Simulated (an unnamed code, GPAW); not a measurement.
# Work function of 1T-ZrSe2 monolayer at several levels, part 2 of 3

Aim: the work function of both faces of 1T-ZrSe2 monolayer, and its spread over functionals and bases. Where a layer proves gapped, the work function hangs on where the smearing puts the Fermi level, and the band edges take its place.

GPAW 26.7.0 and the unnamed code; unnamed-code plane waves; layer without images along its normal, relaxation of atoms and in-plane cell (the session's first sound run).

So far, upper work function (eV): step 3 (the slab's potential, PBE, GPAW) 5.40; step 4 (GPAW, PAW setups) 5.70.

**5. OptPBE vdW: xc = "optPBE-vdW"**

The same geometry under optPBE-vdW, to see how far the functional moves the levels against the vacuum (the van der Waals functionals take revPBE setups).

The input, run.py:

```python
import json
import numpy as np
from ase import Atoms
from gpaw import GPAW, PW

slab = Atoms(
    ['Se', 'Zr', 'Se'],
    positions=[
        [1.90006, 1.09700, 9.00000],
        [-0.00000, -0.00000, 10.58170],
        [-0.00000, 2.19400, 12.16339]],
    cell=[[3.80012, 0.0, -0.0], [-1.90006, 3.291, -0.0], [-0.0, -0.0, 21.1634]],
    pbc=[True, True, False])

slab.calc = GPAW(mode=PW(400), xc='optPBE-vdW', kpts={'size': (9, 9, 1), 'gamma': True},
                 occupations={'name': 'fermi-dirac', 'width': 0.05}, nbands='140%',
                 convergence={'density': 1e-05}, maxiter=200,
                 poissonsolver={'dipolelayer': 'xy'},
                 symmetry={'tolerance': 1e-3}, txt='slab.txt')
result = {}
energy = slab.get_potential_energy()
fermi = slab.calc.get_fermi_level()
v = slab.calc.get_electrostatic_potential().mean((0, 1)) - fermi
n = slab.calc.get_pseudo_density().mean((0, 1))
L = slab.cell[2, 2]
z = np.arange(len(v)) * L / len(v)
low, high = slab.positions[:, 2].min(), slab.positions[:, 2].max()
below, above = np.interp([low - 6.8, high + 6.8], z, v)
slopes = [np.interp(x, z, np.gradient(v, z)) for x in (low - 6.8, high + 6.8)]
eps = np.array([[slab.calc.get_eigenvalues(k, s) for k in range(len(slab.calc.get_ibz_k_points()))]
                for s in range(slab.calc.get_number_of_spins())]) - fermi
top, bottom = eps[eps < 0].max(), eps[eps > 0].min()
dipole = slab.get_dipole_moment()[2]
print(f'energy {energy:.4f} eV, Fermi level {fermi:.4f} eV, dipole {dipole:.5f} e A')
print(f'potential 6.8 A off the faces, from the Fermi level: lower {below:.4f} eV, upper {above:.4f} eV')
print(f'slope of the potential there: lower {slopes[0]:.5f}, upper {slopes[1]:.5f} eV/A')
print(f'nearest levels on the mesh: {top:.4f} and {bottom:.4f} eV')
print('magnetic moment', round(slab.get_magnetic_moment(), 3))
result.update(energy=energy, fermi=fermi, dipole=dipole, below=below, above=above, slopes=slopes, edges=[top, bottom],
              z=z.tolist(), v=v.tolist(), n=n.tolist(), positions=slab.positions.tolist(),
              forces=slab.get_forces(apply_constraint=False).tolist(), moments=slab.get_magnetic_moments().tolist())
json.dump(result, open('result.json', 'w'))
```

Started as:

```sh
> OMP_NUM_THREADS=1 OPENBLAS_NUM_THREADS=1 python run.py
```

Numbers from this step:

* dipole along the normal: 8.42e-5 e·Å
* levels nearest the Fermi level on the mesh: -0.2576, 0.3152 eV from the Fermi level
* upper work function: 5.589 eV
* lower work function: 5.588 eV
* upper ionisation energy: 5.846 eV

Electrostatic potential energy of an electron (without an applied field's), less the Fermi level, planar mean against z:

```
z (Å)  electrostatic potential energy of an electron (without an applied field's), less the Fermi level, planar mean (eV)
    0                                                                                                                5.59
    1                                                                                                                5.59
    2                                                                                                                5.59
    3                                                                                                                5.59
    4                                                                                                                5.59
    5                                                                                                                5.59
    6                                                                                                                5.58
    7                                                                                                                5.47
    8                                                                                                                3.44
    9                                                                                                               -14.3
   10                                                                                                               -7.31
   11                                                                                                               -10.2
   12                                                                                                               -13.1
   13                                                                                                                2.11
   14                                                                                                                5.40
   15                                                                                                                5.58
   16                                                                                                                5.59
   17                                                                                                                5.59
   18                                                                                                                5.59
   19                                                                                                                5.59
   20                                                                                                                5.59
   21                                                                                                                5.59
```

The highest filled level lies 0.258 eV under the Fermi level, so the ionisation energy from the upper face is 5.589 + 0.258 = 5.846 eV, against 5.634 eV in the base run.

**6. Self-consistent run: xc = "LDA"**

The same geometry under LDA, to see how far the functional moves the levels against the vacuum.

run.py: that of step 5 with these lines changed.

```diff
@@ -14,3 +14,3 @@
 
-slab.calc = GPAW(mode=PW(400), xc='optPBE-vdW', kpts={'size': (9, 9, 1), 'gamma': True},
+slab.calc = GPAW(mode=PW(400), xc='LDA', kpts={'size': (9, 9, 1), 'gamma': True},
                  occupations={'name': 'fermi-dirac', 'width': 0.05}, nbands='140%',
```

Numbers from this step:

- dipole along the normal: 8.77e-5 e·Å
- levels nearest the Fermi level on the mesh: -0.1970, 0.2551 eV from the Fermi level
- upper work function: 5.649 eV
- lower work function: 5.648 eV

The highest filled level lies 0.197 eV under the Fermi level, so the ionisation energy from the upper face is 5.649 + 0.197 = 5.846 eV, against 5.634 eV in the base run.

**7. Real-space grid: mode = "fd"**

A real-space grid is a second complete basis, so it checks the plane-wave result.

run.py: that of step 6 with these lines changed.

```diff
@@ -3,3 +3,3 @@
 from ase import Atoms
-from gpaw import GPAW, PW
+from gpaw import GPAW
 
@@ -14,3 +14,3 @@
 
-slab.calc = GPAW(mode=PW(400), xc='LDA', kpts={'size': (9, 9, 1), 'gamma': True},
+slab.calc = GPAW(mode='fd', h=0.18, xc='PBE', kpts={'size': (9, 9, 1), 'gamma': True},
                  occupations={'name': 'fermi-dirac', 'width': 0.05}, nbands='140%',
```

Numbers from this step:

* dipole along the normal: -7.35e-5 e·Å
* levels nearest the Fermi level on the mesh: -0.2356, 0.2935 eV from the Fermi level
* upper work function: 5.397 eV
* lower work function: 5.396 eV
* upper ionisation energy: 5.632 eV

The electrostatic potential energy of an electron (without an applied field's), less the Fermi level, planar mean by z:

```
z (Å)  electrostatic potential energy of an electron (without an applied field's), less the Fermi level, planar mean (eV)
  0.0                                                                                                                5.40
  0.5                                                                                                                5.40
  1.0                                                                                                                5.40
  1.5                                                                                                                5.40
  2.0                                                                                                                5.40
  2.5                                                                                                                5.40
  3.0                                                                                                                5.40
  3.5                                                                                                                5.40
  4.0                                                                                                                5.40
  4.5                                                                                                                5.40
  5.0                                                                                                                5.40
  5.5                                                                                                                5.39
  6.0                                                                                                                5.39
  6.5                                                                                                                5.37
  7.0                                                                                                                5.30
  7.5                                                                                                                4.94
  8.0                                                                                                                3.33
  8.5                                                                                                               -3.24
  9.0                                                                                                               -14.4
  9.5                                                                                                               -6.54
 10.0                                                                                                               -7.25
 10.5                                                                                                               -15.6
 11.0                                                                                                               -10.2
 11.5                                                                                                               -5.11
 12.0                                                                                                               -13.1
 12.5                                                                                                               -7.47
 13.0                                                                                                                2.04
 13.5                                                                                                                4.66
 14.0                                                                                                                5.23
 14.5                                                                                                                5.36
 15.0                                                                                                                5.39
 15.5                                                                                                                5.39
 16.0                                                                                                                5.40
 16.5                                                                                                                5.40
 17.0                                                                                                                5.40
 17.5                                                                                                                5.40
 18.0                                                                                                                5.40
 18.5                                                                                                                5.40
 19.0                                                                                                                5.40
 19.5                                                                                                                5.40
 20.0                                                                                                                5.40
 20.5                                                                                                                5.40
 21.0                                                                                                                5.40
```

The highest filled level lies 0.236 eV under the Fermi level, so the ionisation energy from the upper face is 5.397 + 0.236 = 5.632 eV, against 5.634 eV in the base run.

**8. Atomic orbitals: mode = "lcao"**

Atom-centred orbitals end a few angstrom from the surface, which tests how much the density's tail matters.

run.py: that of step 7 with these lines changed.

```diff
@@ -14,4 +14,4 @@
 
-slab.calc = GPAW(mode='fd', h=0.18, xc='PBE', kpts={'size': (9, 9, 1), 'gamma': True},
-                 occupations={'name': 'fermi-dirac', 'width': 0.05}, nbands='140%',
+slab.calc = GPAW(mode='lcao', basis='dzp', h=0.18, xc='PBE', kpts={'size': (9, 9, 1), 'gamma': True},
+                 occupations={'name': 'fermi-dirac', 'width': 0.05}, nbands='120%',
                  convergence={'density': 1e-05}, maxiter=200,
```

This step gave:

| Item | Value |
| --- | --- |
| dipole along the normal | -7.36e-5 e·Å |
| levels nearest the Fermi level on the mesh | -0.1783, 0.2366 eV from the Fermi level |
| upper work function | 5.359 eV |
| lower work function | 5.358 eV |
| upper ionisation energy | 5.537 eV |

The electrostatic potential energy of an electron (without an applied field's), less the Fermi level, planar mean by z:

```
z (Å)  electrostatic potential energy of an electron (without an applied field's), less the Fermi level, planar mean (eV)
    0                                                                                                                5.36
    1                                                                                                                5.36
    2                                                                                                                5.36
    3                                                                                                                5.36
    4                                                                                                                5.36
    5                                                                                                                5.36
    6                                                                                                                5.36
    7                                                                                                                5.30
    8                                                                                                                3.37
    9                                                                                                               -14.4
   10                                                                                                               -7.43
   11                                                                                                               -10.3
   12                                                                                                               -13.1
   13                                                                                                                2.07
   14                                                                                                                5.25
   15                                                                                                                5.36
   16                                                                                                                5.36
   17                                                                                                                5.36
   18                                                                                                                5.36
   19                                                                                                                5.36
   20                                                                                                                5.36
   21                                                                                                                5.36
```

The highest filled level lies 0.178 eV under the Fermi level, so the ionisation energy from the upper face is 5.359 + 0.178 = 5.537 eV, against 5.634 eV in the base run.

**9. Result by level**

The series side by side:

```
no.         run  upper ionisation energy (eV)
  1          pw                         5.634
  2     vdW DF2                         5.969
  3  optPBE vdW                         5.846
  4         LDA                         5.846
  5          fd                         5.632
  6        lcao                         5.537
```

[end of part 2 of 3]

[Logs are printed without paths, hosts, clocks, repeated set-up lines and the standing remarks that a program may print on its own settings, such as how far it seeks lower states.]

[Hosts, paths, dates, database ids (printed as entryN), source tags and the programs' standing remarks are cut or masked in the printed files.]
